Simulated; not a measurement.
# MgS/SrO: band offsets and transmission through a thin layer, part 2 of 5

Wanted: offsets, T(E) and decay with thickness for MgS/SrO. The lead is MgS rock salt(001) and the layer set into it SrO rock salt(001), on a common net of side 3.688 Å (-0.3 % and +0.3 % against typed lattice constants near PBE's). Layer spacings come from each crystal relaxed along the normal on that net, and the joins take the mean spacing. The first steps treat the bulk crystals alone. r2SCAN has lattice constants of its own, so the true strain differs.

r2SCAN DFT, plane waves, PAW files (the session's first sound run).

So far. Step 3 (The bulk crystal and its band edges, strain 0.003 …): The searched edges give 3.73 eV, as on the mesh.

### 4. Relaxing along the normal, strain -0.0027, crystal MgS rock salt(001)

System of this step: MgS. Symmetry: I4/mmm, No. 139, tetragonal system. The conventional cell has a = 3.688 Å, b = 3.688 Å, c = 5.240 Å, α = 90.00°, β = 90.00°, γ = 90.00°. Nearest to S lie 6 Mg at 2.61 to 2.62 Å. Nearest to Mg lie 6 S at 2.61 to 2.62 Å. Farther neighbours and most contacts between anions are not listed.

The crystal is held to the common net and relaxed along the normal.

File input.yaml:

```yaml
crystal:
  lattice:
    - [3.688, 0.0, 0.0]
    - [0.0, 3.688, 0.0]
    - [0.0, 0.0, 5.2400662674]
  atoms:
    - { symbol: S, position: [0.0, 0.0, 0.0] }
    - { symbol: Mg, position: [0.5, 0.5, 0.0] }
    - { symbol: S, position: [0.5, 0.5, 0.5] }
    - { symbol: Mg, position: [0.0, 0.0, 0.5] }
kpoints:
  mp_grid: { grid: [6, 6, 4] }
scf:
  occupations: { method: fixed }
  max_iter: 120
hamiltonian:
  xc: r2scan
output: {}
relax:
  f_tol: 0.01
  max_steps: 40
  cell: { fix: [a, b, angles] }
```

Launch:

```
$ dft run input.yaml --threads 4 --pin off --max-ram 10240MiB --backend cpu --events-out ev --progress --plain --runs-dir out
```

Numbers of over 12 decimals in the logs are rounded to 6 here.

Log:

```text
[...]
Crystal: 4 atoms, lattice volume = 71.272 Å³
Basis set: ecut = 500 eV, 1843 PW (Γ), exchange–correlation on 108×108×160 points (64 copies of the dense FFT grid, shifted against one another)
Bands: 20, of which v1, the nominal top of the filled ones, is band 16 counted from 1 (15 counted from 0)
Symmetry: 32 space group operations
[...]
k-points: 30 of 144
[...]
SCF iter   1: F=—  HF=-5671.058193 eV  |F-HF|=—  |Δ(HF+E_count)|=         —  Δρ=6.90e-3  dr2=1.31e-2  dr2_τ=1.41e-2  ethr=1.77e-3  ⟨swp⟩=4.6  Hψ=2693  notcnv=0  defer=54
[...]
SCF iter   6: F=-5671.148188 eV  HF=-5671.148188 eV  |F-HF|=7.05e-9  |Δ(HF+E_count)|=   5.22e-8  Δρ=3.57e-6  dr2=7.31e-9  dr2_τ=2.46e-10  ethr=3.13e-10  ⟨swp⟩=4.0  Hψ=1920  notcnv=0
SCF 1 converged in 6 iterations: F = -5671.148188 eV  dr2 = 7.31e-9
[...]
relax step   1: F+E_penalty+E_count = -5671.14818764 eV  Δ(F+E_penalty+E_count) = +0.000e0 eV  max|allowed force component| = 1.000e-28 eV/Å  Δτ_max = 0.0000 Å  P = -0.916 GPa  Ω = 71.272 Å³  fix = [a, b, alpha, beta, gamma]  reactions: a -0.751, b -0.751 GPa  (6 SCF iters, dr2 threshold 1.00e-7 eV, accepted)
Crystal: 4 atoms, lattice volume = 70.906 Å³
Basis set: ecut = 500 eV, 1827 PW (Γ), exchange–correlation on 108×108×160 points (64 copies of the dense FFT grid, shifted against one another)
[...]
SCF iter   4: F=-5671.150270 eV  HF=-5671.150269 eV  |F-HF|=5.13e-8  |Δ(HF+E_count)|=   2.18e-7  Δρ=1.45e-5  dr2=7.76e-8  dr2_τ=1.98e-9  ethr=1.25e-9  ⟨swp⟩=4.3  Hψ=1943  notcnv=0
SCF 2 converged in 4 iterations: F = -5671.150270 eV  dr2 = 7.76e-8
relax step   2: F+E_penalty+E_count = -5671.15026954 eV  Δ(F+E_penalty+E_count) = -2.082e-3 eV  max|allowed force component| = 6.332e-30 eV/Å  Δτ_max = 0.0000 Å  P = -0.525 GPa  Ω = 70.906 Å³  energy of the carried Pulay correction = +6.487e-5 eV  fix = [a, b, alpha, beta, gamma]  reactions: a -0.531, b -0.531 GPa  (4 SCF iters, dr2 threshold 4.00e-7 eV, accepted)
Crystal: 4 atoms, lattice volume = 70.651 Å³
Basis set: ecut = 500 eV, 1811 PW (Γ), exchange–correlation on 108×108×160 points (64 copies of the dense FFT grid, shifted against one another)
[...]
SCF iter   4: F=-5671.150706 eV  HF=-5671.150706 eV  |F-HF|=2.69e-8  |Δ(HF+E_count)|=   1.06e-7  Δρ=1.06e-5  dr2=4.14e-8  dr2_τ=1.01e-9  ethr=1.25e-9  ⟨swp⟩=4.0  Hψ=1884  notcnv=0
SCF 3 converged in 4 iterations: F = -5671.150706 eV  dr2 = 4.14e-8
relax step   3: F+E_penalty+E_count = -5671.15070592 eV  Δ(F+E_penalty+E_count) = -4.364e-4 eV  max|allowed force component| = 3.133e-29 eV/Å  Δτ_max = 0.0000 Å  P = -0.240 GPa  Ω = 70.651 Å³  energy of the carried Pulay correction = +1.105e-4 eV  fix = [a, b, alpha, beta, gamma]  reactions: a -0.374, b -0.374 GPa  (4 SCF iters, dr2 threshold 4.00e-7 eV, accepted)
[...]
SCF iter   4: F=-5671.150587 eV  HF=-5671.150587 eV  |F-HF|=9.09e-12  |Δ(HF+E_count)|=  5.97e-10  Δρ=1.43e-7  dr2=1.13e-11  dr2_τ=7.05e-13  ethr=1.00e-12  ⟨swp⟩=3.6  Hψ=2551  notcnv=0
SCF 4 converged in 4 iterations: F = -5671.150587 eV  dr2 = 1.13e-11
relax step   4: F+E_penalty+E_count = -5671.15058735 eV  Δ(F+E_penalty+E_count) = +1.186e-4 eV  max|allowed force component| = 3.939e-29 eV/Å  Δτ_max = 0.0000 Å  P = -0.240 GPa  Ω = 70.651 Å³  fix = [a, b, alpha, beta, gamma]  reactions: a -0.373, b -0.373 GPa  stress off target by 2.82e-2 GPa on what of the cell is left free  SCF on the basis re-selected at this cell (its energy is not comparable with the rows above)  (4 SCF iters)
[...]
SCF converged after 4 iterations
Free energy (F): -5671.150587 eV
[...]
Internal energy: -5671.150587 eV  (E = F + TS)
E sigma→0 (E₀):  -5671.150587 eV
Fermi energy:    6.130652 eV
[...]
--- Stress (GPa, compression-positive) ---
       -0.373487      -0.000000      -0.000000
       -0.000000      -0.373487       0.000000
       -0.000000       0.000000       0.028161
  P = ⅓ Tr σ = -0.2396 GPa (-2.396 kbar)
--- Relaxed structure (3 steps of the walk, 3 accepted, 1 SCFs on fresh bases) ---
[...]
cell:  # Å, volume = 70.6508 Å³
    - [3.688, 0, 0]
    - [0, 3.688, 0]
    - [0, 0, 5.194397]
  atoms:
    - { symbol: S, position: [0, 0, 0] }
    - { symbol: Mg, position: [0.500000, 0.500000, 0] }
    - { symbol: S, position: [0.500000, 0.500000, 0.500000] }
    - { symbol: Mg, position: [0, 0, 0.500000] }
```

Elapsed: 4.4 s, on 4 threads of Arm Neoverse V2, shared host; peak memory 0.48 GiB.

The steps of the relaxation:

```
step  energy less that of the first step (eV)  largest force component (eV/Å)  pressure (GPa)  volume (Å³)
   1                                   0.0000                          0.0000           -0.92        71.27
   2                                  -0.0021                          0.0000           -0.52        70.91
   3                                  -0.0025                          0.0000           -0.24        70.65
  4*                                  -0.0024                          0.0000           -0.24        70.65
```

Relaxation steps marked * repeat the geometry before them on a plane-wave basis chosen anew for their cell, so energy and pressure can jump there.

Forces are held to the 32 operations that the run works with; a distortion that breaks them can't arise in this run.

```
conventional cell, symmetrised  before  after  change
                         a (Å)   3.688  3.688  +0.0 %
                         b (Å)   3.688  3.688  +0.0 %
                         c (Å)   5.240  5.194  -0.9 %
              volume (Å³/atom)   17.82  17.66  -0.9 %
```

Final coordinates:

```xyz
4
Lattice="3.6880 0.0000 0.0000 0.0000 3.6880 0.0000 0.0000 0.0000 5.1944" Properties=species:S:1:pos:R:3 pbc="T T T"
S     0.0000    0.0000    0.0000
Mg    1.8440    1.8440    0.0000
S     1.8440    1.8440    2.5972
Mg    0.0000    0.0000    2.5972
```

Numbers from this step:

```
free energy  : -5671.1506 eV
Fermi energy : 6.131 eV
pressure     : -0.2396 GPa
```

### 5. The bulk crystal and its band edges, strain -0.0027, crystal MgS rock salt(001)

The band edges of the next crystal.

File input.yaml:

```yaml
crystal:
  lattice:
    - [3.688, 0.0, 0.0]
    - [0.0, 3.688, 0.0]
    - [0.0, 0.0, 5.1943969905]
  atoms:
    - { symbol: S, position: [0.0, 0.0, 0.0] }
    - { symbol: Mg, position: [0.5, 0.5, 0.0] }
    - { symbol: S, position: [0.5, 0.5, 0.5] }
    - { symbol: Mg, position: [0.0, 0.0, 0.5] }
kpoints:
  mp_grid: { grid: [8, 8, 6] }
  band_path: { path: [VBM, CBM], npoints: 24 }
scf:
  occupations: { method: fixed }
  max_iter: 120
hamiltonian:
  xc: r2scan
output:
  eigenvalues: true
checkpoint:
  write: MgS.run
  compress: false
  write_wavefunctions: false
```

Log:

```text
[...]
Crystal: 4 atoms, lattice volume = 70.651 Å³
Basis set: ecut = 500 eV, 1811 PW (Γ), exchange–correlation on 108×108×160 points (64 copies of the dense FFT grid, shifted against one another)
Bands: 20, of which v1, the nominal top of the filled ones, is band 16 counted from 1 (15 counted from 0)
Symmetry: 32 space group operations
[...]
k-points: 60 of 384
[...]
SCF iter   1: F=—  HF=-5671.059527 eV  |F-HF|=—  |Δ(HF+E_count)|=         —  Δρ=6.88e-3  dr2=1.28e-2  dr2_τ=1.45e-2  ethr=1.77e-3  ⟨swp⟩=4.5  Hψ=5413  notcnv=0  defer=101
[...]
SCF iter   6: F=-5671.151857 eV  HF=-5671.151857 eV  |F-HF|=6.14e-9  |Δ(HF+E_count)|=   5.82e-8  Δρ=3.33e-6  dr2=6.98e-9  dr2_τ=2.24e-10  ethr=3.13e-10  ⟨swp⟩=5.0  Hψ=4129  notcnv=0
SCF 1 converged in 6 iterations: F = -5671.151857 eV  dr2 = 6.98e-9
[...]
SCF converged after 6 iterations
Free energy (F): -5671.151857 eV
[...]
Internal energy: -5671.151857 eV  (E = F + TS)
E sigma→0 (E₀):  -5671.151857 eV
Fermi energy:    6.130062 eV
[...]
--- Band table (eV; the first three rows and the last of 60) ---
  k-point 0: bands = [... 12 lower, 4.3931, 6.1121, 6.1301, 6.1301, 9.5654, 10.7392, 11.0309, 14.5943]
  k-point 1: bands = [... 12 lower, 4.4824, 5.6286, 5.9723, 5.9723, 9.8595, 11.1753, 11.3008, 14.1497]
  k-point 2: bands = [... 12 lower, 4.7402, 4.7402, 5.5850, 5.5850, 10.6913, 11.6036, 12.2809, 13.2010]
  k-point 59: bands = [... 12 lower, 2.8658, 2.8658, 3.7695, 3.7695, 12.0549, 12.0549, 14.7357, 14.7357]
```

It took 4.8 s on 4 threads; peak memory 0.47 GiB; 18 s of CPU time.

Numbers from this step:

```yaml
free_energy: -5671.1519 eV
fermi_energy: 6.130 eV
gap_on_the_k_mesh: 3.435 eV
gap_on_path: 3.435 eV, by band count; negative where bands overlap
```

Levels at VBM (eV): -4.25, -1.74, -1.74, -0.02, 0.00, 0.00, 3.44, 4.61, 4.90.

The searched edges give 3.44 eV, as on the mesh.

### 6. Transmission through the layer, stack MgS 7 / SrO 1, barrier thickness 2.58 Å

This step: r2SCAN DFT, plane waves, PAW files; ballistic transmission by layer matching, the first crystal as both leads.

System of this step: MgS (7) / SrO (1). The cell holds 16 atoms: 7 S, 7 Mg, 1 O and 1 Sr. Its edges and angles: a = 3.688 Å, b = 3.688 Å, c = 20.746 Å, α = 90.0°, β = 90.0°, γ = 90.0°. Regions: 0: MgS, 14 atoms (7 S and 7 Mg); 1: SrO, 2 atoms (1 O and 1 Sr). The structure's axis is c.

The layer is set into the first crystal, whose middle serves as both leads. T(E) is solved over a window about the lead's gap, at the wavevectors (0, 0).

File input.yaml:

```yaml
crystal:
  lattice:
    - [3.688, 0.0, 0.0]
    - [0.0, 3.688, 0.0]
    - [0.0, 0.0, 20.7457973814]
  atoms:
    - { symbol: S, position: [0.0, 0.0, 0.0] }
    - { symbol: Mg, position: [0.5, 0.5, 0.0] }
    - { symbol: S, position: [0.5, 0.5, 0.1251915483] }
    - { symbol: Mg, position: [0.0, 0.0, 0.1251915483] }
    - { symbol: S, position: [0.0, 0.0, 0.2503830966] }
    - { symbol: Mg, position: [0.5, 0.5, 0.2503830966] }
    - { symbol: S, position: [0.5, 0.5, 0.375574645] }
    - { symbol: Mg, position: [0.0, 0.0, 0.375574645] }
    - { symbol: S, position: [0.0, 0.0, 0.5007661933] }
    - { symbol: Mg, position: [0.5, 0.5, 0.5007661933] }
    - { symbol: S, position: [0.5, 0.5, 0.6259577416] }
    - { symbol: Mg, position: [0.0, 0.0, 0.6259577416] }
    - { symbol: S, position: [0.0, 0.0, 0.7511492899] }
    - { symbol: Mg, position: [0.5, 0.5, 0.7511492899] }
    - { symbol: O, position: [0.5, 0.5, 0.875574645] }
    - { symbol: Sr, position: [0.0, 0.0, 0.875574645] }
kpoints:
  mp_grid: { grid: [8, 8, 1] }
scf:
  occupations: { method: fixed }
  max_iter: 120
hamiltonian:
  xc: r2scan
output:
  eigenvalues: true
  transmission:
    leads: [[6, 8]]
    kpoints: [[0.0, 0.0]]
    e_range: [-1.5, 5.4]
    de: 0.09
  write_potential: true
  write_density: true
  volumetric_format: npy
```

Log:

```text
[...]
Crystal: 16 atoms, lattice volume = 282.171 Å³
Basis set: ecut = 500 eV, 7171 PW (Γ), exchange–correlation on 108×108×640 points (64 copies of the dense FFT grid, shifted against one another)
Bands: 80, of which v1, the nominal top of the filled ones, is band 64 counted from 1 (63 counted from 0)
Symmetry: 16 space group operations
[...]
k-points: 15 of 64
[...]
SCF iter   1: F=—  HF=-23974.643320 eV  |F-HF|=—  |Δ(HF+E_count)|=         —  Δρ=7.14e-3  dr2=1.05e-1  dr2_τ=1.06e-1  ethr=1.77e-3  ⟨swp⟩=4.9  Hψ=3977  notcnv=0  defer=183
[...]
SCF iter   8: F=-23975.041624 eV  HF=-23975.041624 eV  |F-HF|=8.59e-10  |Δ(HF+E_count)|=   4.23e-8  Δρ=1.53e-6  dr2=8.96e-9  dr2_τ=7.58e-10  ethr=7.81e-11  ⟨swp⟩=17.1  Hψ=6654  notcnv=0
SCF 1 converged in 8 iterations: F = -23975.041624 eV  dr2 = 8.96e-9
[...]
transmission: 4 of 31 steps passed
transmission: 12 of 31 steps passed
[...]
transmission: 31 of 31 steps passed
SCF converged after 8 iterations
Free energy (F): -23975.041624 eV
[...]
Internal energy: -23975.041624 eV  (E = F + TS)
E sigma→0 (E₀):  -23975.041624 eV
Fermi energy:    6.481219 eV
[...]
--- Band table (eV; the first three rows and the last of 15) ---
  k-point 0: bands = [... 60 lower, 6.1595, 6.3133, 6.4812, 6.4812, 9.7553, 10.2549, 10.4219, 10.8389, ... 12 higher]
  k-point 1: bands = [... 60 lower, 6.1382, 6.1793, 6.2111, 6.3440, 10.1874, 10.6989, 10.7682, 11.3427, ... 12 higher]
  k-point 2: bands = [... 60 lower, 5.8792, 5.9908, 6.0459, 6.0972, 10.8518, 11.3021, 11.3026, 11.9595, ... 12 higher]
  k-point 14: bands = [... 60 lower, 5.2113, 5.2648, 6.2513, 6.2513, 9.5941, 10.0112, 10.4036, 10.5983, ... 12 higher]
--- Transmission ---
  basis      : 145 plane waves across, 31 finite elements along
  points     : 1, as listed
  energies   : 77 from -1.500000 to 5.340000 eV about the Fermi level, 0.090000 eV apart; the leads are filled to 1.556416 eV, and channels, transmission and decay are at 1.560000 eV
  crystal 0  : S1Mg1, at the sites [6, 8], period 2.5972 Å, over 18.18 Å; its Hamiltonian steps by up to 2.6 meV
    offset         : up to 0.0000 Å between an atom of the period and one for which it stands
    channels       : 0.000000e0 a spin
    conductance    : none, the energies end too early or step too widely for 300 K: set another output.transmission.e_range or a lower de, or, where they end at an eighth of basis.ecutwfc, a higher one
    slowest decay  : 0.2709 /Å at (0.0000, 0.0000)
  junction   : crystal 0 to crystal 0, 8.39 to 26.54 Å
    transmission   : 0.000000e0 a spin
[...]
```

The job ended after 16 s (4 threads; peak memory 1.4 GiB; 62 s of CPU time).

A gap read on the k-mesh alone can miss the band edges.

Numbers from this step:

```yaml
free_energy: -23975.0416 eV
fermi_energy: 6.481 eV
gap_on_the_k_mesh: 3.113 eV
potential_step_in_the_lower_lead: 2.6 meV
slowest_decay_in_the_lead_at_its_filling_level: 0.2709 Å⁻¹
```

One spin. Table of transmission, mean over the listed wavevectors by energy, zero at the highest filled level on the SCF mesh:

```
energy (eV)  transmission, mean over the listed wavevectors
      -1.50                                           0.566
      -1.14                                           0.836
      -0.87                                           0.886
      -0.78                                           0.889
      -0.51                                           0.865
      -0.24                                           0.229
       0.03                                               0
       0.12                                               0
       0.48                                               0
       0.75                                               0
       1.11                                               0
       1.47                                               0
       1.74                                               0
       2.10                                               0
       2.37                                               0
       2.73                                               0
       3.09                                               0
       3.36                                           0.813
       3.54                                           1.000
       3.72                                           0.915
       4.08                                           0.657
       4.35                                           0.519
       4.71                                            1.25
       4.98                                            1.81
       5.16                                            1.86
       5.34                                            1.80
```

Lower lead, k parallel (0, 0); values up to 1.5 1/Å, a degenerate pair printed once or twice; energies at which all values exceed this have no row. Im kz of the slowest decaying states against energy, zero at the highest filled level on the SCF mesh:

```
energy (eV)  decay 1 (Å⁻¹)  decay 2 (Å⁻¹)  decay 3 (Å⁻¹)  decay 4 (Å⁻¹)
      -1.50          0.740           1.28              -              -
      -1.23          0.721           1.26              -              -
      -0.96          0.701           1.23              -              -
      -0.69          0.681           1.20              -              -
      -0.42          0.660           1.17              -              -
      -0.15         0.0769          0.124          0.637           1.14
       0.03          0.134          0.234          0.622           1.12
       0.12          0.153          0.270          0.614           1.11
       0.39          0.195          0.348          0.589           1.08
       0.66          0.224          0.403          0.563           1.04
       0.93          0.245          0.443          0.535           1.01
       1.20          0.259          0.474          0.505          0.971
       1.47          0.269          0.472          0.498          0.934
       1.74          0.274          0.436          0.517          0.894
       2.10          0.275          0.382          0.536          0.839
       2.37          0.272          0.335          0.546          0.795
       2.64          0.265          0.278          0.553          0.748
       2.91          0.205          0.254          0.557          0.698
       3.18         0.0747          0.239          0.559          0.644
       3.45          0.218          0.559          0.584           1.43
       3.72          0.191          0.517          0.557           1.40
       3.99          0.153          0.440          0.553           1.38
       4.26         0.0910          0.345          0.547           1.35
       4.53          0.209          0.539           1.33           1.48
       4.80          0.529           1.30           1.46              -
       5.07          0.518           1.27           1.45              -
       5.34          0.504           1.24           1.43              -
```

Lower lead, k parallel (0, 0). Re kz of states that move upwards against energy, zero at the highest filled level on the SCF mesh:

```
energy (eV)  channel 1 (Å⁻¹)  channel 2 (Å⁻¹)  channel 3 (Å⁻¹)
      -1.50           -0.747           -0.747           -0.362
      -1.32           -0.655           -0.655           -0.328
      -1.14           -0.572           -0.572           -0.292
      -0.96           -0.492           -0.492           -0.256
      -0.78           -0.413           -0.413           -0.216
      -0.60           -0.329           -0.329           -0.173
      -0.42           -0.232           -0.232           -0.121
      -0.24          -0.0798          -0.0798          -0.0239
      -0.06                -                -                -
       0.03                -                -                -
       0.12                -                -                -
       0.39                -                -                -
       0.57                -                -                -
       0.75                -                -                -
       0.93                -                -                -
       1.11                -                -                -
       1.29                -                -                -
       1.47                -                -                -
       1.65                -                -                -
       1.83                -                -                -
       2.01                -                -                -
       2.19                -                -                -
       2.37                -                -                -
       2.55                -                -                -
       2.73                -                -                -
       2.91                -                -                -
       3.09                -                -                -
       3.27            -1.13                -                -
       3.45            -1.03                -                -
       3.72           -0.946                -                -
       3.90           -0.900                -                -
       4.08           -0.860                -                -
       4.26           -0.823                -                -
       4.44           -0.789           0.0539                -
       4.62           -0.756            0.123                -
       4.80            -1.03           -0.725            0.168
       4.98           -0.922           -0.694            0.206
       5.16           -0.843           -0.664            0.242
       5.34           -0.779           -0.634            0.275
```

At the listed wavevectors the lead's channels close after -0.24 eV and open again at +3.27 eV (grid energies). At +3.47 eV, 0.2 eV over the upper of these grid energies, the mean transmission is 0.98, and at -0.44 eV it is 0.84. In the worse lead the potential repeats within 2.6 meV, which the program lets pass.

(Part 2 of 5 ends here.)

[Logs are printed without paths, hosts, clocks, repeated set-up lines and the standing remarks that a program may print on its own settings, such as how far it seeks lower states.]

[Hosts, paths, dates, database ids (printed as entryN), source tags and the programs' standing remarks are cut or masked in the printed files.]
